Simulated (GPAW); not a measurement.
# Y2COS MXene monolayer in an electric field, part 2 of 3

Aim: the dipole that a field along the normal induces in Y2COS MXene monolayer.

GPAW 26.7.0; GPAW, PAW setups; layer in a repeated cell with vacuum, relaxation of atoms and in-plane cell (the session's first sound run).

So far, upper work function (eV): step 3 (the slab's potential) 5.17.

**4. In a field**

Level of this step: GPAW, PAW setups; slab in vacuum (GPAW).

A uniform field along the normal polarises the slab; the atoms stay fixed, so this is the electronic response alone.

Contents of run.py:

```python
import json
import numpy as np
from ase import Atoms
from gpaw import GPAW, PW
from gpaw.external import ConstantElectricField

slab = Atoms(
    ['S', 'Y', 'C', 'Y', 'O'],
    positions=[
        [-0.00000, 2.08332, 9.00000],
        [1.80420, 1.04165, 10.63945],
        [0.00000, 0.00000, 12.01951],
        [-0.00000, 2.08332, 13.82402],
        [1.80420, 1.04165, 14.50796]],
    cell=[[3.6084, -0.0, 0.0], [-1.8042, 3.12497, 0.0], [0.0, 0.0, 23.508]],
    pbc=[True, True, False])

slab.calc = GPAW(mode=PW(500), xc='PBE', kpts={'size': (9, 9, 1), 'gamma': True},
                 occupations={'name': 'fermi-dirac', 'width': 0.05}, nbands='160%',
                 convergence={'density': 1e-05}, maxiter=200,
                 poissonsolver={'dipolelayer': 'xy'},
                 external=ConstantElectricField(-0.2, [0, 0, 1]),
                 symmetry={'tolerance': 1e-3}, txt='slab.txt')
result = {}
energy = slab.get_potential_energy()
fermi = slab.calc.get_fermi_level()
v = slab.calc.get_electrostatic_potential().mean((0, 1)) - fermi
n = slab.calc.get_pseudo_density().mean((0, 1))
L = slab.cell[2, 2]
z = np.arange(len(v)) * L / len(v)
low, high = slab.positions[:, 2].min(), slab.positions[:, 2].max()
below, above = np.interp([low - 6.8, high + 6.8], z, v)
slopes = [np.interp(x, z, np.gradient(v, z)) for x in (low - 6.8, high + 6.8)]
eps = np.array([[slab.calc.get_eigenvalues(k, s) for k in range(len(slab.calc.get_ibz_k_points()))]
                for s in range(slab.calc.get_number_of_spins())]) - fermi
top, bottom = eps[eps < 0].max(), eps[eps > 0].min()
dipole = slab.get_dipole_moment()[2]
print(f'energy {energy:.4f} eV, Fermi level {fermi:.4f} eV, dipole {dipole:.5f} e A')
print(f'potential 6.8 A off the faces, from the Fermi level: lower {below:.4f} eV, upper {above:.4f} eV')
print(f'slope of the potential there: lower {slopes[0]:.5f}, upper {slopes[1]:.5f} eV/A')
print(f'nearest levels on the mesh: {top:.4f} and {bottom:.4f} eV')
print('magnetic moment', round(slab.get_magnetic_moment(), 3))
result.update(energy=energy, fermi=fermi, dipole=dipole, below=below, above=above, slopes=slopes, edges=[top, bottom],
              z=z.tolist(), v=v.tolist(), n=n.tolist(), positions=slab.positions.tolist(),
              forces=slab.get_forces(apply_constraint=False).tolist(), moments=slab.get_magnetic_moments().tolist())
json.dump(result, open('result.json', 'w'))
```

On the command line:

```bash
$ OMP_NUM_THREADS=1 OPENBLAS_NUM_THREADS=1 python run.py
```

The program printed:

```text
energy -33.6721 eV, Fermi level -2.0112 eV, dipole 0.01524 e A
potential 6.8 A off the faces, from the Fermi level: lower 6.0719 eV, upper 5.8270 eV
slope of the potential there: lower -0.00019, upper 0.00044 eV/A
nearest levels on the mesh: -0.0038 and 0.1774 eV
magnetic moment 0.0
```

Elapsed: 2.9 min, on 1 thread of Arm Neoverse V1, shared host; peak memory 0.48 GiB.

Numbers from this step:

| Item | Value |
| --- | --- |
| dipole along the normal | 0.01524 e·Å |
| levels nearest the Fermi level on the mesh | -0.003751, 0.1774 eV from the Fermi level |
| potential below the slab, the applied field's own ramp left out | 6.072 eV from the Fermi level |
| potential above the slab, the applied field's own ramp left out | 5.827 eV from the Fermi level |

The electrostatic potential energy of an electron (without an applied field's), less the Fermi level, planar mean oscillates, so the rows of the table below give means over windows of 1 Å about each position, cut where the curve ends. Its maxima inside the range that stand out by 2 % of the span (Å: eV): 9.7: -3.18, 11.6: -3.07, 12.7: 0.517. Its minima: 9.0: -13.1, 10.6: -16.2, 12.0: -6.18, 13.8: -16.2.

The electrostatic potential energy of an electron (without an applied field's), less the Fermi level, planar mean by z; means over each step:

z (Å), electrostatic potential energy of an electron (without an applied field's), less the Fermi level, planar mean (eV) and a bar from the least value:
```
        0        6.0 ##############################
        1        6.1 ##############################
        2        6.1 ##############################
        3        6.1 ##############################
        4        6.1 ##############################
        5        6.1 ##############################
        6        6.1 ##############################
        7        6.0 ##############################
        8        3.7 ##########################
        9       -8.6 ########
       10       -7.2 ##########
       11      -10.4 ######
       12       -3.8 ###############
       13       -3.0 #################
       14      -14.3 
       15       -0.8 ####################
       16        5.5 #############################
       17        5.8 ##############################
       18        5.8 ##############################
       19        5.8 ##############################
       20        5.8 ##############################
       21        5.8 ##############################
       22        5.8 ##############################
       23        5.8 ##############################
```

Force by atom:

```
atom  x (eV/Å)  y (eV/Å)  z (eV/Å)   size
  S1     0.000     0.000     0.024  0.024
  Y2     0.000     0.000     0.000  0.000
  C3     0.000     0.000     0.038  0.038
  Y4     0.000     0.000    -0.163  0.163
  O5     0.000     0.000     0.049  0.049
```

The dipole is now 0.0152 e Å, against 0.10 in the run without a field.

**5. Field on**

run.py: that of step 4 with these lines changed.

```diff
@@ -21,3 +21,3 @@
                  poissonsolver={'dipolelayer': 'xy'},
-                 external=ConstantElectricField(-0.2, [0, 0, 1]),
+                 external=ConstantElectricField(-0.1, [0, 0, 1]),
                  symmetry={'tolerance': 1e-3}, txt='slab.txt')
```

The program printed:

```text
energy -33.6757 eV, Fermi level -2.0269 eV, dipole 0.05841 e A
potential 6.8 A off the faces, from the Fermi level: lower 6.4380 eV, upper 5.5004 eV
slope of the potential there: lower -0.00019, upper 0.00045 eV/A
nearest levels on the mesh: -0.0033 and 0.1747 eV
magnetic moment 0.0
```

It took 3.1 min on 1 thread; peak memory 0.48 GiB.

This step gave:

* dipole along the normal: 0.05841 e·Å
* levels nearest the Fermi level on the mesh: -0.003308, 0.1747 eV from the Fermi level
* potential below the slab, the applied field's own ramp left out: 6.438 eV from the Fermi level
* potential above the slab, the applied field's own ramp left out: 5.500 eV from the Fermi level

The electrostatic potential energy of an electron (without an applied field's), less the Fermi level, planar mean oscillates, so the rows of the table below give means over windows of 0.5 Å about each position, cut where the curve ends. Its maxima inside the range that stand out by 2 % of the span (Å: eV): 1.69: 6.44, 9.69: -2.98, 11.57: -3.05, 12.69: 0.426. Its minima: 9.03: -12.8, 10.63: -16.1, 12.04: -6.22, 13.82: -16.4.

The electrostatic potential energy of an electron (without an applied field's), less the Fermi level, planar mean by z; means over each step:

```
z (Å)  electrostatic potential energy of an electron (without an applied field's), less the Fermi level, planar mean (eV)
  0.0                                                                                                                6.14
  0.5                                                                                                                6.41
  1.0                                                                                                                6.44
  1.5                                                                                                                6.44
  2.0                                                                                                                6.44
  2.5                                                                                                                6.44
  3.0                                                                                                                6.44
  3.5                                                                                                                6.44
  4.0                                                                                                                6.44
  4.5                                                                                                                6.44
  5.0                                                                                                                6.44
  5.5                                                                                                                6.44
  6.0                                                                                                                6.43
  6.5                                                                                                                6.42
  7.0                                                                                                                6.37
  7.5                                                                                                                6.07
  8.0                                                                                                                4.59
  8.5                                                                                                               -1.70
  9.0                                                                                                               -11.1
  9.5                                                                                                               -5.04
 10.0                                                                                                               -5.79
 10.5                                                                                                               -14.3
 11.0                                                                                                               -10.8
 11.5                                                                                                               -3.81
 12.0                                                                                                               -5.25
 12.5                                                                                                              -0.669
 13.0                                                                                                               -2.04
 13.5                                                                                                               -11.3
 14.0                                                                                                               -15.5
 14.5                                                                                                               -10.9
 15.0                                                                                                               0.147
 15.5                                                                                                                4.42
 16.0                                                                                                                5.26
 16.5                                                                                                                5.44
 17.0                                                                                                                5.49
 17.5                                                                                                                5.50
 18.0                                                                                                                5.50
 18.5                                                                                                                5.50
 19.0                                                                                                                5.50
 19.5                                                                                                                5.50
 20.0                                                                                                                5.50
 20.5                                                                                                                5.50
 21.0                                                                                                                5.50
 21.5                                                                                                                5.50
 22.0                                                                                                                5.50
 22.5                                                                                                                5.50
 23.0                                                                                                                5.53
```

Force by atom:

```
atom  x (eV/Å)  y (eV/Å)  z (eV/Å)   size
  S1     0.000     0.000     0.023  0.023
  Y2     0.000     0.000     0.000  0.000
  C3     0.000     0.000     0.029  0.029
  Y4     0.000     0.000    -0.108  0.108
  O5     0.000     0.000     0.006  0.006
```

The dipole is now 0.0584 e Å, against 0.10 in the run without a field.

**6. Field on**

run.py: that of step 5 with these lines changed.

```diff
@@ -21,3 +21,3 @@
                  poissonsolver={'dipolelayer': 'xy'},
-                 external=ConstantElectricField(-0.1, [0, 0, 1]),
+                 external=ConstantElectricField(-0.05, [0, 0, 1]),
                  symmetry={'tolerance': 1e-3}, txt='slab.txt')
```

The program printed:

```text
energy -33.6792 eV, Fermi level -2.0350 eV, dipole 0.07996 e A
potential 6.8 A off the faces, from the Fermi level: lower 6.6211 eV, upper 5.3377 eV
slope of the potential there: lower -0.00019, upper 0.00045 eV/A
nearest levels on the mesh: -0.0031 and 0.1733 eV
magnetic moment 0.0
```

Wall time 2.9 min (1 thread); peak memory 0.48 GiB.

The electrostatic potential energy of an electron (without an applied field's), less the Fermi level, planar mean oscillates, so the rows of the table below give means over windows of 1 Å about each position, cut where the curve ends. Its maxima inside the range that stand out by 2 % of the span (Å: eV): 1.7: 6.62, 9.7: -2.88, 11.6: -3.04, 12.7: 0.381. Its minima: 9.0: -12.7, 10.6: -16.0, 12.0: -6.23, 13.8: -16.5.

Electrostatic potential energy of an electron (without an applied field's), less the Fermi level, planar mean against z; means over each step:

```
z (Å)  electrostatic potential energy of an electron (without an applied field's), less the Fermi level, planar mean (eV)
    0                                                                                                                6.38
    1                                                                                                                6.62
    2                                                                                                                6.62
    3                                                                                                                6.62
    4                                                                                                                6.62
    5                                                                                                                6.62
    6                                                                                                                6.62
    7                                                                                                                6.52
    8                                                                                                                4.18
    9                                                                                                               -8.17
   10                                                                                                               -6.91
   11                                                                                                               -10.3
   12                                                                                                               -3.89
   13                                                                                                               -3.19
   14                                                                                                               -14.6
   15                                                                                                               -1.25
   16                                                                                                                5.03
   17                                                                                                                5.32
   18                                                                                                                5.34
   19                                                                                                                5.34
   20                                                                                                                5.34
   21                                                                                                                5.34
   22                                                                                                                5.34
   23                                                                                                                5.41
```

**7. In a field**

run.py: that of step 6 with these lines changed.

```diff
@@ -21,3 +21,3 @@
                  poissonsolver={'dipolelayer': 'xy'},
-                 external=ConstantElectricField(-0.05, [0, 0, 1]),
+                 external=ConstantElectricField(0.05, [0, 0, 1]),
                  symmetry={'tolerance': 1e-3}, txt='slab.txt')
```

The program printed:

```text
energy -33.6893 eV, Fermi level -2.0517 eV, dipole 0.12310 e A
potential 6.8 A off the faces, from the Fermi level: lower 6.9885 eV, upper 5.0128 eV
slope of the potential there: lower -0.00019, upper 0.00045 eV/A
nearest levels on the mesh: -0.0027 and 0.1706 eV
magnetic moment 0.0
```

Run time: 2.9 min. Hardware: 1 thread; peak memory 0.48 GiB.

**8. Field on**

run.py: that of step 7 with these lines changed.

```diff
@@ -21,3 +21,3 @@
                  poissonsolver={'dipolelayer': 'xy'},
-                 external=ConstantElectricField(0.05, [0, 0, 1]),
+                 external=ConstantElectricField(0.1, [0, 0, 1]),
                  symmetry={'tolerance': 1e-3}, txt='slab.txt')
```

The program printed:

```text
energy -33.6960 eV, Fermi level -2.0602 eV, dipole 0.14468 e A
potential 6.8 A off the faces, from the Fermi level: lower 7.1726 eV, upper 4.8506 eV
slope of the potential there: lower -0.00019, upper 0.00045 eV/A
nearest levels on the mesh: -0.0025 and 0.1693 eV
magnetic moment 0.0
```

Wall time 2.9 min (1 thread); peak memory 0.48 GiB.

The dipole is now 0.145 e Å, against 0.10 in the run without a field.

**9. Field on**

run.py: that of step 8 with these lines changed.

```diff
@@ -21,3 +21,3 @@
                  poissonsolver={'dipolelayer': 'xy'},
-                 external=ConstantElectricField(0.1, [0, 0, 1]),
+                 external=ConstantElectricField(0.2, [0, 0, 1]),
                  symmetry={'tolerance': 1e-3}, txt='slab.txt')
```

The program printed:

```text
energy -33.7125 eV, Fermi level -2.0778 eV, dipole 0.18778 e A
potential 6.8 A off the faces, from the Fermi level: lower 7.5412 eV, upper 4.5275 eV
slope of the potential there: lower -0.00019, upper 0.00045 eV/A
nearest levels on the mesh: -0.0021 and 0.1664 eV
magnetic moment 0.0
```

Run time: 2.7 min. Hardware: 1 thread; peak memory 0.48 GiB.

The dipole is now 0.188 e Å, against 0.10 in the run without a field.

(Part 2 of 3 ends here.)

[Logs are printed without paths, hosts, clocks, repeated set-up lines and the standing remarks that a program may print on its own settings, such as how far it seeks lower states.]

[Hosts, paths, dates, database ids (printed as entryN), source tags and the programs' standing remarks are cut or masked in the printed files.]
